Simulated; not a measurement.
**InSe (P-6m2): band gap by G0W0 on LDA**

Wanted: the gap of InSe (P-6m2) with a many-body correction, and the time that it takes.

Method: LDA, then G0W0 on it, plane waves, PAW.

### 1. Set-up

The structure is hexagonal, space group P-6m2 (No. 187). The conventional cell has a = 4.047 Å, b = 4.047 Å, c = 18.052 Å, α = 90.00°, β = 90.00°, γ = 120.00°. In has 3 Se at 2.65 Å and 1 In at 2.79 Å nearest. Nearest to Se lie 3 In at 2.65 Å. Nearest to Se lie 3 In at 2.65 Å. Farther neighbours and most contacts between anions are not listed.

The start is a structure from the Materials Project. The default PAW set here is soft_2. Its files were made with PBE.

### 2. Relaxing the structure

The structure is relaxed first.

This step: DFT, LDA, plane waves, PAW.

input.yaml

```yaml
crystal:
  lattice:
    - [4.0473293151, 0.0, 0.0]
    - [-2.0236646576, 3.5050900044, 0.0]
    - [0.0, 0.0, 18.05206491]
  atoms:
    - { symbol: In, position: [0.0, 0.0, 0.57739368] }
    - { symbol: In, position: [0.0, 0.0, 0.42260632] }
    - { symbol: In, position: [0.33333333, 0.66666667, 0.92260951] }
    - { symbol: In, position: [0.33333333, 0.66666667, 0.07739049] }
    - { symbol: Se, position: [0.66666667, 0.33333333, 0.85300007] }
    - { symbol: Se, position: [0.66666667, 0.33333333, 0.14699993] }
    - { symbol: Se, position: [0.33333333, 0.66666667, 0.64701572] }
    - { symbol: Se, position: [0.33333333, 0.66666667, 0.35298428] }
kpoints:
  mp_grid: { grid: [6, 6, 2] }
hamiltonian:
  xc: lda
scf:
  occupations: { method: fermi_dirac, width: 0.02 }
relax:
  f_tol: 0.01
  max_steps: 80
  cell: {}
```

Command:

```console
$ dft run input.yaml --threads 3 --pin off --max-ram 92160MiB --backend cuda --events-out ev --progress --plain --runs-dir out --devices 1 --max-vram 13GiB
```

Numbers of over 12 decimals in the logs are rounded to 6 here.

What it wrote:

```text
GPUs: using 1 of 1 available (devices: 1).
Engine: dft, x86_64-unknown-linux-gnu
Pseudopotentials: kind: paw
Pseudopotential: In, paw, valence charge 13, recommended cutoff 420 eV (normal), In.paw
Pseudopotential: Se, paw, valence charge 16, recommended cutoff 420 eV (normal), Se.paw
Functional definition: SPW92
  exchange = slater_x
  correlation = pw_c
device memory: the entry about to start is reckoned to put 4.5 GiB on a device that reports 72.8 GiB free (of which the cap on the GPU budget leaves the run 13.0 GiB)
GPU FFT provider: cuFFT
GPU libraries: cuBLAS 13.8.2, cuFFT 12.4.0, cuSOLVER 12.3.4
Crystal: 8 atoms, lattice volume = 256.091 Å³
Basis set: ecut = 420 eV, 4981 PW (Γ)
Bands: 70, of which v1, the nominal top of the filled ones, is band 58 counted from 1 (57 counted from 0)
Symmetry: 12 space group operations
Space group: P-6m2 (ITA 187), of the structure as read, at distance tolerance 6.4e-5 Å
k-points: 14 of 72 (time reversal used)
Non-local potential: In, projectors of the file, l = 0: 2, l = 1: 2, l = 2: 2, l = 3: 2
Non-local potential: Se, projectors of the file, l = 0: 2, l = 1: 2, l = 2: 3, l = 3: 1
PAW form: soft (Blöchl's): semilocal exchange-correlation on the pseudo side does not see the compensation charge
PAW frozen core: In, regenerated for the run's functional, and the local potential with it (the file was generated under x = pbe(κ = 0.804, μ = 0.219515), c = pbe(β = 0.066725))
PAW frozen core: Se, regenerated for the run's functional, and the local potential with it (the file was generated under x = pbe(κ = 0.804, μ = 0.219515), c = pbe(β = 0.066725))
PAW one-centre angular grid: In, 590 points (default); XC on 64 Gauss nodes
PAW one-centre angular grid: Se, 590 points (default); XC on 64 Gauss nodes
Initial density: superposition of atomic densities (neutral atoms: chi_scale 0, normalization atom), corrected by the library's trained network
Initial wavefunctions: pseudopotential atomic-orbital guess
GPU buffer pool allocated for 112500 grid points (all kernels)
GPU transforms: local potential and band sums: pruned to the plane-wave sphere, on 27×27×125
Functional: x = slater, c = lda
SCF iter   1: F=—  HF=-43365.295534 eV  |F-HF|=—  |Δ(HF+E_count)|=         —  Δρ=6.59e-3  dr2=1.09e-1  ethr=1.77e-3  ⟨swp⟩=6.3  Hψ=3894  notcnv=0
preconditioner: auto → Resta (q_TF=auto, 2.391 Å⁻¹)  ε∞=3.2  [insulator: Δε(μ)=0.483 eV  Ē_g=13.710 eV  σ=0.020 eV  W_gap=1.00  n_scr=66 (ndim 8)  ℏωp=20.2 eV  f_vac=0.164  D(μ)=0.00/eV (n_scr^D=0)  ε∞_Penn≈3.2]
SCF iter   2: F=—  HF=-43365.268000 eV  |F-HF|=—  |Δ(HF+E_count)|=   2.75e-2  Δρ=2.72e-3  dr2=1.12e-2  ethr=9.38e-5  ⟨swp⟩=3.5  Hψ=1757  notcnv=0  defer=100
SCF iter   3: F=—  HF=-43365.266082 eV  |F-HF|=—  |Δ(HF+E_count)|=   1.92e-3  Δρ=9.09e-4  dr2=1.95e-3  ethr=9.61e-6  ⟨swp⟩=2.0  Hψ=1480  notcnv=0  defer=100
SCF iter   4: F=—  HF=-43365.266015 eV  |F-HF|=—  |Δ(HF+E_count)|=   6.77e-5  Δρ=2.59e-4  dr2=1.89e-4  ethr=1.68e-6  ⟨swp⟩=2.0  Hψ=1060  notcnv=0  defer=100
SCF iter   5: F=—  HF=-43365.265567 eV  |F-HF|=—  |Δ(HF+E_count)|=   4.48e-4  Δρ=5.43e-5  dr2=9.59e-6  ethr=1.63e-7  ⟨swp⟩=2.0  Hψ=1017  notcnv=0  defer=100
SCF iter   6: F=—  HF=-43365.265906 eV  |F-HF|=—  |Δ(HF+E_count)|=   3.39e-4  Δρ=1.14e-5  dr2=5.50e-7  ethr=8.27e-9  ⟨swp⟩=3.0  Hψ=1412  notcnv=0  defer=100
SCF iter   7: F=-43365.265906 eV  HF=-43365.265906 eV  |F-HF|=3.18e-8  |Δ(HF+E_count)|=   2.01e-7  Δρ=3.37e-6  dr2=3.94e-8  ethr=8.62e-11  ⟨swp⟩=4.0  Hψ=3428  notcnv=0
SCF 1 converged in 7 iterations: F = -43365.265906 eV  dr2 = 3.94e-8
  greatest PAW one-centre occupation: 1.000 electrons in one spin orbital (limit 2), on the Se atom at site 7 (counted from 0), in its partial waves of l = 2
relax step   1: F+E_penalty+E_count = -43365.26590645 eV  Δ(F+E_penalty+E_count) = +0.000e0 eV  max|allowed force component| = 1.542e-1 eV/Å  Δτ_max = 0.0000 Å  P = -2.255 GPa  Ω = 256.091 Å³  (7 SCF iters, dr2 threshold 1.00e-7 eV, accepted)
[... from here on, the SCF cycles and remarks between the steps are left out ...]
relax step   2: F+E_penalty+E_count = -43365.34310909 eV  Δ(F+E_penalty+E_count) = -7.720e-2 eV  max|allowed force component| = 4.011e-1 eV/Å  Δτ_max = 0.0895 Å  P = +1.795 GPa  Ω = 226.973 Å³  energy of the carried Pulay correction = +4.557e-3 eV  (7 SCF iters, dr2 threshold 8.00e-7 eV, accepted)
relax step   3: F+E_penalty+E_count = -43365.45315808 eV  Δ(F+E_penalty+E_count) = -1.100e-1 eV  max|allowed force component| = 4.154e-2 eV/Å  Δτ_max = 0.0807 Å  P = -0.005 GPa  Ω = 228.936 Å³  energy of the carried Pulay correction = +4.233e-3 eV  (6 SCF iters, dr2 threshold 8.00e-7 eV, accepted)
relax step   4: F+E_penalty+E_count = -43365.48842632 eV  Δ(F+E_penalty+E_count) = -3.527e-2 eV  max|allowed force component| = 6.060e-2 eV/Å  Δτ_max = 0.1361 Å  P = +0.332 GPa  Ω = 219.370 Å³  energy of the carried Pulay correction = +5.839e-3 eV  (7 SCF iters, dr2 threshold 8.00e-7 eV, accepted)
relax step   5: F+E_penalty+E_count = -43365.49037972 eV  Δ(F+E_penalty+E_count) = -1.953e-3 eV  max|allowed force component| = 6.137e-2 eV/Å  Δτ_max = 0.0586 Å  P = -0.094 GPa  Ω = 224.645 Å³  energy of the carried Pulay correction = +4.945e-3 eV  (7 SCF iters, dr2 threshold 5.31e-7 eV, accepted)
relax step   6: F+E_penalty+E_count = -43365.49342617 eV  Δ(F+E_penalty+E_count) = -3.046e-3 eV  max|allowed force component| = 1.680e-2 eV/Å  Δτ_max = 0.0247 Å  P = -0.034 GPa  Ω = 222.665 Å³  energy of the carried Pulay correction = +5.278e-3 eV  (6 SCF iters, dr2 threshold 2.35e-7 eV, accepted)
relax step   7: F+E_penalty+E_count = -43365.49349115 eV  Δ(F+E_penalty+E_count) = -6.499e-5 eV  max|allowed force component| = 3.734e-4 eV/Å  Δτ_max = 0.0014 Å  P = -0.000 GPa  Ω = 222.533 Å³  energy of the carried Pulay correction = +5.301e-3 eV  (4 SCF iters, dr2 threshold 1.76e-8 eV, accepted)
relax step   8: F+E_penalty+E_count = -43365.48926010 eV  Δ(F+E_penalty+E_count) = +4.231e-3 eV  max|allowed force component| = 6.186e-4 eV/Å  Δτ_max = 0.0000 Å  P = -0.007 GPa  Ω = 222.533 Å³  stress off target by 1.34e-2 GPa  SCF on the basis re-selected at this cell (its energy is not comparable with the rows above)  (6 SCF iters)
basis re-selected at this cell: Δ(F+E_penalty+E_count) = +4.231e-3 eV, ΔP = -0.006 GPa vs the last step (what re-selecting the basis moved, of the pressure what is left beyond the Pulay correction that the steps carried, after the strain that the cell walked since its last selection, with what the two solves' SCF thresholds leave and, on support functions, any second-order correction that the steps lacked; it is no measure of the basis error at this ecutwfc). The dense FFT grid was sized anew with the basis: this SCF ran on 27×27×120 points, the steps before it on 30×30×125, so part of this shift can come from that change (see relax.cell in the input reference). [rest of the remark cut]
SCF converged after 6 iterations
Free energy (F): -43365.489260 eV
Harris-Foulkes:  -43365.489260 eV  (|F-HF|=7.28e-12)
Internal energy: -43365.489180 eV  (E = F + TS)
E sigma→0 (E₀):  -43365.489220 eV
Entropy (-TS):   -0.000080 eV (-0.010 meV/atom)
Fermi energy:    7.801213 eV
--- Per-component energies (eV) ---
  E_band       = -1801.260236
  E_kinetic    = 1453.701215
  E_local      = -15472.622788  (includes V_loc(G=0)·N_el)
  E_nonlocal   = -875.678176
  E_hartree    = 7126.325734
  E_xc         = -1268.831696
  E_vxc        = -798.801760  (∫ρ·V_xc dr)
  E_paw        = -23370.256211  (= ΣΔE_a)
  E_vpaw       = -360.508346  (= ΣTr[D̂ρ^β])
  E_aug_tail   = -0.002296  (compensation charges beyond the density's cutoff)
  E_ewald      = -10968.132557
  E_core_change = 10.007595  (= ΣΔE_core)
  E_smearing   = -0.000080  (= −TS)
  E_closure    = 0.000000  (closes the sum)
  Σ components = -43365.489260   (vs F -43365.489260, Δ=0.00e0)
--- Forces (eV/Å), atoms counted from 1 ---
  atom   1  In     0.00000000     0.00000000     0.00017604
  atom   2  In     0.00000000     0.00000000    -0.00017604
  atom   3  In     0.00000000     0.00000000    -0.00010678
  atom   4  In     0.00000000     0.00000000     0.00010678
  atom   5  Se    -0.00000000    -0.00000000    -0.00061863
  atom   6  Se    -0.00000000    -0.00000000     0.00061863
  atom   7  Se     0.00000000     0.00000000     0.00055162
  atom   8  Se     0.00000000     0.00000000    -0.00055162
  max |Σ_I F_I| component: 2.78e-17 eV/Å
--- Stress (GPa, compression-positive) ---
       -0.003134       0.000000       0.000000
       -0.000000      -0.003134       0.000000
        0.000000       0.000000      -0.013392
  P = ⅓ Tr σ = -0.0066 GPa (-0.066 kbar)
--- Band table (eV; the first three rows and the last of 14) ---
  k-point 0: bands = [... 54 lower, 6.4115, 6.5011, 6.5011, 7.7155, 7.8869, 9.4134, 9.6113, 9.6843, ... 8 higher]
  k-point 1: bands = [... 54 lower, 6.4668, 6.4668, 6.6102, 6.6579, 8.8027, 8.9060, 9.6688, 9.6972, ... 8 higher]
  k-point 2: bands = [... 54 lower, 6.1196, 6.2528, 6.4410, 7.4405, 9.2184, 9.7717, 10.2098, 10.3595, ... 8 higher]
  k-point 13: bands = [... 54 lower, 5.0572, 5.4396, 5.6484, 6.0677, 9.0640, 9.4090, 9.9001, 10.2316, ... 8 higher]
--- Relaxed structure (7 steps of the walk, 7 accepted, 1 SCFs on fresh bases) ---
  F+E_penalty+E_count = -43365.48926010 eV   max|allowed force component| = 6.186e-4 eV/Å   (the final SCF, on the basis selected at the relaxed cell)
  cell:  # Å, volume = 222.5331 Å³
    - [3.974871, 2.8350656737871723e-11, 0.0]
    - [-1.987435, 3.442339, 0.0]
    - [0.0, 0.0, 16.263649]
  atoms:
    - { symbol: In, position: [2.7755575719026496e-17, -6.476300983873253e-17, 0.584295] }
    - { symbol: In, position: [2.7755575719026496e-17, -6.476300983873253e-17, 0.415705] }
    - { symbol: In, position: [0.333333, 0.666667, 0.915700] }
    - { symbol: In, position: [0.333333, 0.666667, 0.084300] }
    - { symbol: Se, position: [0.666667, 0.333333, 0.837826] }
    - { symbol: Se, position: [0.666667, 0.333333, 0.162174] }
    - { symbol: Se, position: [0.333333, 0.666667, 0.662103] }
    - { symbol: Se, position: [0.333333, 0.666667, 0.337897] }
```

The job ended after 11 s (1 × NVIDIA H100 80GB HBM3 (shared by 6 runs) with 3 threads of AMD EPYC 7R13 (Zen 3), shared host; peak memory 1 GiB; 14 s of CPU time).

Step by step:

```
step  energy less that of the first step (eV)  largest force component (eV/Å)  pressure (GPa)  volume (Å³)
   1                                   0.0000                          0.1542           -2.25       256.09
   2                                  -0.0772                          0.4011            1.80       226.97
   3                                  -0.1873                          0.0415           -0.01       228.94
   4                                  -0.2225                          0.0606            0.33       219.37
   5                                  -0.2245                          0.0614           -0.09       224.65
   6                                  -0.2275                          0.0168           -0.03       222.67
   7                                  -0.2276                          0.0004            0.00       222.53
  8*                                  -0.2234                          0.0006           -0.01       222.53
```

Relaxation steps marked * repeat the geometry before them on a plane-wave basis chosen anew for their cell, so energy and pressure can jump there.

Forces are held to the 12 operations that the run works with; a distortion that breaks them can't arise in this run.

```
conventional cell, symmetrised  before   after   change
                         a (Å)   4.047   3.975   -1.8 %
                         b (Å)   4.047   3.975   -1.8 %
                         c (Å)  18.052  16.264   -9.9 %
              volume (Å³/atom)   32.01   27.82  -13.1 %
```

The atoms that moved most (Å, as changes of fractional coordinates times the final cell):

```
atom     dx     dy      dz  length
 Se5  0.000  0.000  -0.247   0.247
 Se6  0.000  0.000   0.247   0.247
 Se7  0.000  0.000   0.245   0.245
 Se8  0.000  0.000  -0.245   0.245
 In3  0.000  0.000  -0.112   0.112
 In4  0.000  0.000   0.112   0.112
 In1  0.000  0.000   0.112   0.112
 In2  0.000  0.000  -0.112   0.112
```

The program's warnings for this run: band table not solved further.

(Continued in part 2 of 3.)

[Paths, hosts, dates, memory and timing lines, banners, echoed tables and standing remarks are left out of the program output.]

[Logs are printed without paths, hosts, clocks, repeated set-up lines and the standing remarks that a program may print on its own settings, such as how far it seeks lower states.]

[Runs of the session that timed out or met a known fault of the program may be left out.]

[Cells called generated may have been cut or substituted from an entry of the Crystallography Open Database or the Materials Project.]

[Hosts, paths, dates, database ids (printed as entryN), source tags and the programs' standing remarks are cut or masked in the printed files.]

[Where an RPA ε∞ is given, it is that of the G0W0 mesh and is not shown converged in it. Names of k-points follow the symmetry that the program found, which can be lower than the space group named. Band edges on a path are those of the sampled points; other points can move an edge, and change direct to indirect where valleys lie close.]

[Hybrid gaps are those of their k-mesh and are not shown converged in it.]
